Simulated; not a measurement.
# Sr2Al7Ga (Al on 88 % of the Ga sites, one arrangement): unfolded bands, part 3 of 3

Aim: the bands of Sr2Al7Ga (Al on 88 % of the Ga sites, one arrangement) unfolded onto the small cell's zone, to see what the second element does to them.

DFT, PBE, plane-wave PAW, default files, scalar-relativistic.

So far: The structure; Relaxing the atoms; Unfolding onto the small cell.

The structure was built from a prototype and need not be the compound's stable phase.

**3. Unfolding onto the small cell (continued)**

The intensity has structure finer than the step of the table below, so its rows give means over 1 eV, whole bins alone (the curve runs from -19.4 to 1.38 eV). Peaks (eV: height): Al K-beta -2.0: 100.0; Al K-beta, E along x -2.1: 96.6; Al K-beta, E along y -2.1: 96.6; Al K-beta, E along z -1.9: 110; Al L2,3 -6.5: 99.6, -5.0: 85.1.

Shapes are the site's partial DOS without matrix elements, which overweights lines from ligand s bands. The intensity by emission energy less the core level's binding energy, zero at the Fermi level; means over each step; 7 of 10 lines; values in % of the unpolarised maximum:

```tsv
emission energy less the core level's binding energy (eV)	Al K-beta	Al K-beta, E along x	Al K-beta, E along y	Al K-beta, E along z	Al L2,3	Ga K-beta valence	Ga K-beta valence, E along x
-18	2.65	2.64	2.64	2.68	1.20	3.22	2.99
-17	2.28	2.29	2.29	2.26	0.924	3.29	3.09
-16	0.694	0.689	0.689	0.702	0.292	2.62	2.54
-15	0.649	0.639	0.639	0.667	0.637	2.66	2.64
-14	0.540	0.531	0.531	0.556	0.389	2.74	2.74
-13	0.567	0.558	0.558	0.585	0.432	3.08	3.10
-12	0.732	0.721	0.721	0.753	0.648	3.96	4.03
-11	1.09	1.08	1.08	1.12	1.20	5.75	5.97
-10	2.34	2.25	2.25	2.51	5.67	9.74	10.4
-9	7.73	7.50	7.50	8.18	38.8	17.6	19.4
-8	15.8	17.4	17.4	12.6	65.7	27.1	30.2
-7	23.8	25.2	25.2	21.2	81.7	35.5	36.9
-6	26.7	25.6	25.6	28.9	69.6	40.2	38.9
-5	36.3	34.3	34.3	40.4	77.8	47.0	43.7
-4	42.1	38.3	38.3	49.8	62.4	60.1	55.6
-3	63.4	60.5	60.5	69.0	48.7	82.6	76.5
-2	93.5	89.7	89.7	101	33.3	98.1	87.3
-1	71.3	65.0	65.0	83.6	28.1	81.2	69.8
0	26.6	24.9	24.9	27.8	14.4	45.4	39.5
```

Sums over each group's atoms; left-over states aren't shared out by site. Site centres, by row:

```tsv
group	element	shell	occupied states	centre of occupied part (eV)	centre up to the window's top (eV)
Sr	Sr	5s	1.969	-5.55	-2.262
Sr	Sr	4p	35.05	-17.56	-17.56
Sr	Sr	5p	0.7639	-4.8	-4.013
Al	Al	3s	19.57	-5.422	-3.181
Al	Al	3p	50.12	-3.434	-1.866
Ga	Ga	4s	3.577	-6.116	-4.289
Ga	Ga	4p	6.97	-3.534	-1.91
Ga	Ga	3d	29.95	-14.81	-14.8
```

Shapes are the site's partial DOS without matrix elements, which overweights lines from ligand s bands. Emission peaks, by row:

```tsv
line	energy (eV)	height (%)
Al K-beta	-6.45	28.07
Al K-beta	-4.4	40.76
Al K-beta	-2.05	100
Al K-beta, E along x	-6.5	27.43
Al K-beta, E along x	-2.1	96.75
Al K-beta, E along y	-6.5	27.43
Al K-beta, E along y	-2.1	96.75
Al K-beta, E along z	-6.35	29.74
Al K-beta, E along z	-4.3	49.49
Al K-beta, E along z	-1.9	109.7
Al L2,3	-8.35	63.55
Al L2,3	-7.95	70.44
Al L2,3	-6.5	100
Al L2,3	-5	85.46
Al L2,3	-3.4	60.4
Al L2,3	-3	52.96
Al L2,3	-2.25	37.55
Al L2,3	-1.15	30.69
Ga K-beta valence	-1.95	100
Ga K-beta valence, E along x	-2.1	89.2
Ga K-beta valence, E along y	-2.1	89.2
Ga K-beta valence, E along z	-1.8	123.1
Ga L3-N1	-8.85	94.76
Ga L3-N1	-7.05	100
Ga L3-N1	-5.25	95.19
Ga L3-N1	-0.7	33.71
```

Recipe: projected DOS times atomic cross section and asymmetry factor (unpolarised light, 45° from the beam), occupied states only, Fermi edge at 300 K, a Lorentzian width of 0.1 eV growing by 0.03 eV per eV of binding energy, and a resolution of 0.15 eV. Curves are cut 10 eV under the photon energy, above any shell that the free atom's threshold puts out of reach, or at the lower edge of the window: 11.2 eV at 21.2 eV, 19.4 eV at 100 eV, 19.4 eV at 1486.7 eV and 19.4 eV at 9251.7 eV. A star in tables and legends marks shells that hold the states left over by the projection (1.3 % of the filled ones), a stand-in for orbitals that the files don't project on. Matrix elements of the solid and inelastic losses aren't modelled, nor non-dipole terms, which matter above 3 keV.

How the area divides among the shells (%):

```tsv
shell	21.2 eV	100 eV	1486.7 eV	9251.7 eV
Al 3s	18.1	2.8	5.2	7.2
Al 3p	28.8	5.9	1.8	0.5
Ga 4s	0.2	0.4	1.6	5.4
Ga 4p	14.9	0.2	1.2	1.3
Ga 3d	0.0	83.3	39.5	5.8
Sr 4p	0.0	7.2	49.9	78.6
Sr 4d*	37.2	0.2	0.4	0.1
```

Cross sections used, in Mb an electron:

```tsv
shell	21.2 eV	100 eV	1486.7 eV	9251.7 eV
Al 3s	0.15	0.053	3.5e-4	2.9e-6
Al 3p	0.070	0.040	4.0e-5	5.9e-8
Ga 4s	0.0091	0.038	5.8e-4	1.2e-5
Ga 4p	0.35	0.0097	2.1e-4	1.3e-6
Ga 3d	-	0.81	0.0015	1.2e-6
Sr 4p	-	0.056	0.0018	1.5e-5
Sr 4d*	2.5	0.023	2.4e-4	3.2e-7
```

States with weight above 0.08 nearest the zero at Γ of the zone, within the window kept, -9.0 to 3.3 eV (levels that the program groups as degenerate share a row):

```tsv
E (eV)	weight, total
-2.31	0.21
-2.27	0.40
-2.27	0.40
-1.57	0.79
-0.32	1.00
0.41	0.94
0.43	0.98
0.53	0.31
0.60	0.47
0.67	0.19
```

States with weight above 0.08 nearest the zero at X of the zone, within the window kept, -9.0 to 3.3 eV (levels that the program groups as degenerate share a row):

```tsv
E (eV)	weight, total
-3.14	0.56
-3.11	0.41
-2.33	0.99
-1.82	0.99
0.74	0.46
0.83	0.46
1.41	0.54
1.42	0.40
1.57	0.12
1.60	0.64
```

States with weight above 0.08 nearest the zero at P of the zone, within the window kept, -9.0 to 3.3 eV (levels that the program groups as degenerate share a row):

```tsv
E (eV)	weight, total
-2.12	0.50
-2.11	0.50
-2.09	0.50
-2.09	0.50
-0.18	0.46
-0.08	0.48
2.33	0.46
2.33	0.43
2.41	0.45
2.45	0.43
```

The largest force component on a free atom is 0.027 eV/Å, so the atoms are at rest for these settings too. At the Fermi level the DOS is 7.55 states/eV a cell, and on the broadened curves Al 3p holds 61 % of the total there.

**4. Summary of results**

| Property | Result |
| --- | --- |
| least gap of the main run, on its meshes and path | under 0.05 eV or none |
| weight of the stored levels near the edges (6 eV each way at most) held by levels of under half a state | 33 %, in 19.5 levels a point |
| strongest listed peak within 13 eV of the zero, at 1486.7 eV | 6.5 eV binding, mostly Al 3s |
| strongest listed peak within 13 eV of the zero, at 21.2 eV | 0.9 eV binding, mostly Sr 4d* |

In Sr2Al7Ga (Al on 88 % of the Ga sites, one arrangement), 42 % of the unfolded weight of the stored levels near the edges (6 eV each way at most) lies in levels of weight 0.8 or more, which follow one band of the small cell, and 33 % in levels under 0.5 (counting the strongest levels, 40 or so a point); close or degenerate levels can share a band's weight without a visible splitting, and the cell has no clear gap on its mesh. At 21.2 eV the valence spectrum has its highest listed peaks within 10.8 eV at 0.9 eV (Sr 4d*), 1.2 eV (Sr 4d*), 1.6 eV (Sr 4d*), 1.9 eV (mixed, Sr 4d* leading) and 3.0 eV (mixed, Al 3p leading). At 1486.7 eV the valence spectrum has its highest listed peaks within 13 eV at 2.1 eV (mixed, Al 3p leading), 3.0 eV (mixed, Al 3s leading), 5.0 eV (Al 3s), 6.5 eV (Al 3s) and 7.9 eV (Al 3s), and the deeper Sr 4p line at 17.6 eV is higher still (without the spin–orbit splitting that a measurement shows). The shell named is the one with most of the intensity, cross sections included, not always the one with most states there. Semilocal functionals put filled localised shells such as Ga 3d too near the top of the filled states. Point labels of the unfolded spectra are those of the small cell's ideal zone; band tables of other cells use their own zones, and a strained cell shifts the points a little. One cell of 30 atoms and one direction of each star were sampled; over many such cells the split levels would merge into broadened bands.

Run times and hardware (PBE, Sr2Al7Ga, 30 atoms, k-mesh 6×6×6, cutoff 420 eV), all on 8 threads of AMD EPYC 9B45 (Zen 5), shared host:

| run | wall time |
| --- | --- |
| relaxation of atoms | 71 s |
| SCF, states at listed k-points, fields at the nuclei and DOS | 61 s |

[Logs are printed without paths, hosts, clocks, repeated set-up lines and the standing remarks that a program may print on its own settings, such as how far it seeks lower states.]

[Hosts, paths, dates, database ids (printed as entryN), source tags and the programs' standing remarks are cut or masked in the printed files.]

[Maps of the electrostatic potential energy from the program leave out the sawtooth potential of an applied field or a dipole correction, so their vacuum need not be flat; work functions include it.]
